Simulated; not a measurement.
# Simulated STM of C5H5N on 2H-MoS2, top site, part 4 of 4

Aim: Tersoff-Hamann images and vacuum spectra of C5H5N on 2H-MoS2, top site.

Plane-wave DFT, PBE-D3(BJ), built-in PAW (the session's first sound run).

So far, decay constant at -1.5 V (Å⁻¹): step 3 (images and spectra, PBE D3(BJ)) 1.42; step 4 (another functional: hamiltonian.xc = "lda") 1.44; step 5 (another functional: hamiltonian.xc = "rpbe") 1.41.

**7. A changed input**

This step: plane-wave DFT, PBE-D3(BJ), built-in PAW; Tersoff-Hamann images, but for the change named below.

Another changed input: it repeats the earlier run that gave the images with accuracy to low and hamiltonian.xc from pbe to rpbe; its output block differs too.

input.yaml

```yaml
crystal:
  lattice:
    - [9.54, 0.0, 0.0]
    - [-4.77, 8.2618823521, 0.0]
    - [0.0, 0.0, 23.3625977373]
  atoms:
    - { symbol: S, position: [0.11111111, 0.22222222, 0.3638294035] }
    - { symbol: S, position: [0.1114061824, 0.5557506971, 0.3640629378] }
    - { symbol: S, position: [0.1113512036, 0.8887893855, 0.364079965] }
    - { symbol: S, position: [0.4444003883, 0.2218722346, 0.3640732372] }
    - { symbol: S, position: [0.4443445147, 0.5557506971, 0.3640629378] }
    - { symbol: S, position: [0.4443680578, 0.8887361156, 0.3643149448] }
    - { symbol: S, position: [0.7774718464, 0.2218722346, 0.3640732372] }
    - { symbol: S, position: [0.7777108004, 0.5554216008, 0.3640925351] }
    - { symbol: S, position: [0.7774381819, 0.8887893855, 0.364079965] }
    - { symbol: Mo, position: [-8.26117e-05, -0.0001652235, 0.430640003] }
    - { symbol: Mo, position: [-4.8379e-05, 0.3333917174, 0.4306397388] }
    - { symbol: Mo, position: [1.0355e-06, 0.666492937, 0.4307676025] }
    - { symbol: Mo, position: [0.3332701082, -5.97958e-05, 0.4309563576] }
    - { symbol: Mo, position: [0.3334400964, 0.3333917174, 0.4306397388] }
    - { symbol: Mo, position: [0.3332078231, 0.6664156463, 0.4310091703] }
    - { symbol: Mo, position: [0.666670096, -5.97958e-05, 0.4309563576] }
    - { symbol: Mo, position: [0.6666095355, 0.333219071, 0.4307763088] }
    - { symbol: Mo, position: [0.6664919015, 0.666492937, 0.4307676025] }
    - { symbol: S, position: [0.1110836007, 0.2221672015, 0.4967579736] }
    - { symbol: S, position: [0.1107990694, 0.5552116363, 0.4976151277] }
    - { symbol: S, position: [0.1107320987, 0.8886468835, 0.4975331061] }
    - { symbol: S, position: [0.4444757503, 0.2224773495, 0.4975290249] }
    - { symbol: S, position: [0.444412567, 0.5552116363, 0.4976151277] }
    - { symbol: S, position: [0.4443868007, 0.8887736013, 0.4977374796] }
    - { symbol: S, position: [0.7780015993, 0.2224773495, 0.4975290249] }
    - { symbol: S, position: [0.7777276433, 0.5554552867, 0.4975426721] }
    - { symbol: S, position: [0.7779147848, 0.8886468835, 0.4975331061] }
    - { symbol: "N", position: [0.1953585089, 0.3907170179, 0.6282046343] }
    - { symbol: C, position: [0.0254763957, 0.0509527914, 0.6326943334] }
    - { symbol: C, position: [0.2728725222, 0.3060005823, 0.6292467082] }
    - { symbol: C, position: [0.0331280601, 0.3060005823, 0.6292467082] }
    - { symbol: C, position: [0.9430258448, 0.1371909748, 0.6314736159] }
    - { symbol: C, position: [0.19416513, 0.1371909748, 0.6314736159] }
    - { symbol: H, position: [0.9595197461, 0.9190394921, 0.6337164846] }
    - { symbol: H, position: [0.4049778931, 0.3769742545, 0.6276019514] }
    - { symbol: H, position: [0.9719963615, 0.3769742545, 0.6276019514] }
    - { symbol: H, position: [0.8111996594, 0.0752080529, 0.6315537916] }
    - { symbol: H, position: [0.2640083935, 0.0752080529, 0.6315537916] }
kpoints:
  mp_grid: { grid: [6, 6, 1] }
hamiltonian:
  xc: rpbe
  dispersion: d3bj
scf:
  occupations: { method: fermi_dirac, width: 0.05 }
  convergence: { dr2_threshold: 1.0e-09 }
  n_extra_bands: 51
efield:
  axis: 3
  dipole_correction: true
  ramp_position: 0.97
  ramp_width: 0.06
output:
  band_densities: [{ e_range: [-1.5, 0] }, { e_range: [0, 1.5] }]
  write_potential: true
  write_density: true
  volumetric_format: npy
basis:
  ecutwfc: "600 eV"
accuracy: low
```

The run is started by

```
dft run input.yaml --threads 4 --pin off --max-ram 12288MiB --backend cpu --events-out ev --progress --plain --runs-dir out
```

Numbers of over 12 decimals in the logs are rounded to 6 here.

Output:

```text
[...]
Crystal: 38 atoms, lattice volume = 1841.402 Å³
Basis set: ecut = 600 eV, 61359 PW (Γ)
Bands: 183, of which v1, the nominal top of the filled ones, is band 132 counted from 1 (131 counted from 0)
Symmetry: 2 space group operations
[...]
k-points: 13 of 36 (time reversal used)
[...]
SCF iter   1: F=—  HF=-62767.161807 eV  |F-HF|=—  |Δ(HF+E_count)|=         —  Δρ=3.68e-3  dr2=2.53e-1  ethr=1.77e-3  p=0.183 e·Å  D=1.80e-2 V/Å  ΔV_dip=-0.42 eV  dr2_dipole=9.09e-3  V_vac-E_F(+/−)=4.75/5.18 eV  ⟨swp⟩=7.8  Hψ=11307  notcnv=0  defer=64
[...]
SCF iter  16: F=-62767.211263 eV  HF=-62767.211263 eV  |F-HF|=3.27e-10  |Δ(HF+E_count)|=   1.51e-9  Δρ=1.39e-7  dr2=7.33e-10  ethr=1.00e-12  p=0.075 e·Å  D=7.41e-3 V/Å  ΔV_dip=-0.17 eV  dr2_dipole=1.76e-11  V_vac-E_F(+/−)=4.81/4.98 eV  ⟨swp⟩=21.1  Hψ=11786  notcnv=0
SCF 1 converged in 16 iterations: F = -62767.211263 eV  dr2 = 7.33e-10
[...]
SCF converged after 16 iterations
[...]
Free energy (F): -62767.211263 eV
[...]
Internal energy: -62767.211263 eV  (E = F + TS)
E sigma→0 (E₀):  -62767.211263 eV
Entropy (-TS):   -0.000000 eV (-0.000 meV/atom)
Fermi energy:    -0.293161 eV
Dipole field:    D = 0.007406 V/Å  (p = 0.075362 e·Å, saw-weighted, corrected)
Work function:   Φ+ = 4.8086 eV   Φ− = 4.9816 eV
[...]
--- Band table (eV; the first three rows and the last of 13) ---
  k-point 0: bands = [... 128 lower, -1.5609, -1.1802, -1.1793, -1.1368, 0.4992, 0.4996, 1.0491, 1.0506, ... 47 higher]
  k-point 1: bands = [... 128 lower, -1.5622, -1.2778, -1.2765, -1.1596, 0.6226, 0.6228, 0.9698, 0.9712, ... 47 higher]
  k-point 2: bands = [... 128 lower, -1.5649, -1.4767, -1.4723, -1.2469, 0.8509, 0.8547, 0.8708, 0.8728, ... 47 higher]
  k-point 12: bands = [... 128 lower, -1.6062, -1.5538, -1.5052, -1.3527, 0.8653, 0.8968, 0.9811, 1.0178, ... 47 higher]
--- Band densities, each state counted as filled ---
  window                                       electrons  max residual (eV)  cut levels
  e_range: [-1.5, 0]                           11.166667             2.2e-6           0
  e_range: [0, 1.5]                            16.777778             1.6e-5           0
```

The job ended after 8.8 min (4 threads of Arm Neoverse V1, shared host; peak memory 11 GiB; 34 min of CPU time).

```csv
quantity,this run,earlier run,difference
dipole along the normal (e·Å),0.07536,0.07990,-0.0045
decay constant at -1.5 V (Å⁻¹),1.408,1.416,-0.0081
decay constant at +1.5 V (Å⁻¹),1.091,1.106,-0.015
"corrugation at +1.5 V, setpoint from 3 Å (Å)",1.676,1.778,-0.10
```

What moves beyond 0.01 in its unit (for the dipole 0.5 % and 5e-5 e·Å, for corrugations under 0.1 Å a tenth of their size): dipole along the normal (-0.00454 e·Å), corrugation at +1.5 V, setpoint from 3 Å (-0.103 Å) and decay constant at +1.5 V (-0.0148 Å⁻¹).

The change shows in the results, which are not taken further.

**8. What came out**

```json
{
 "filled states, sample bias -1 V, setpoint the mean density at 3 Å": "corrugation 2.1 Å, highest 0.7 Å off the nearest upper atom (C)",
 "filled states, sample bias -1 V, setpoint the mean density at 4.5 Å": "corrugation 1.7 Å, highest 0.7 Å off the nearest upper atom (C)",
 "filled states, sample bias -1.5 V, setpoint the mean density at 4.5 Å": "corrugation 1.7 Å, highest 1.1 Å off the nearest upper atom (N)",
 "filled states, sample bias -2.5 V, setpoint the mean density at 4.5 Å": "corrugation 1.8 Å, highest over C",
 "empty states, sample bias +1 V, setpoint the mean density at 4.5 Å": "corrugation 2.1 Å, highest over C",
 "empty states, sample bias +1.5 V, setpoint the mean density at 3 Å": "corrugation 1.8 Å, highest over C",
 "empty states, sample bias +1.5 V, setpoint the mean density at 4.5 Å": "corrugation 1.5 Å, highest over C",
 "empty states, sample bias +2.5 V, setpoint the mean density at 3 Å": "corrugation 1.7 Å, highest over C",
 "empty states, sample bias +2.5 V, setpoint the mean density at 4.5 Å": "corrugation 1.4 Å, highest over C"
}
```

The bright spots lie over a point to the side of C or, by bias and height, over a site between the upper atoms or, by bias and height, over C in the filled states and over C in the empty states, with corrugations from 1.4 to 2.1 Å. Between 3 and 5 Å the density falls as exp(−2κz) with κ from 1.06 to 1.51 Å⁻¹, so the current drops by a factor of 8.3 to 20 per ångström. Biases count from the Fermi level of the run, which lies in the gap, so windows that don't reach a band edge give no image. The Tersoff-Hamann model takes an s-wave tip and leaves out forces between tip and sample. The in-plane cell was held at the value typed in, not relaxed. Spin-orbit coupling is left out, which matters for the bands of elements this heavy.

[Logs are printed without paths, hosts, clocks, repeated set-up lines and the standing remarks that a program may print on its own settings, such as how far it seeks lower states.]

[Hosts, paths, dates, database ids (printed as entryN), source tags and the programs' standing remarks are cut or masked in the printed files.]
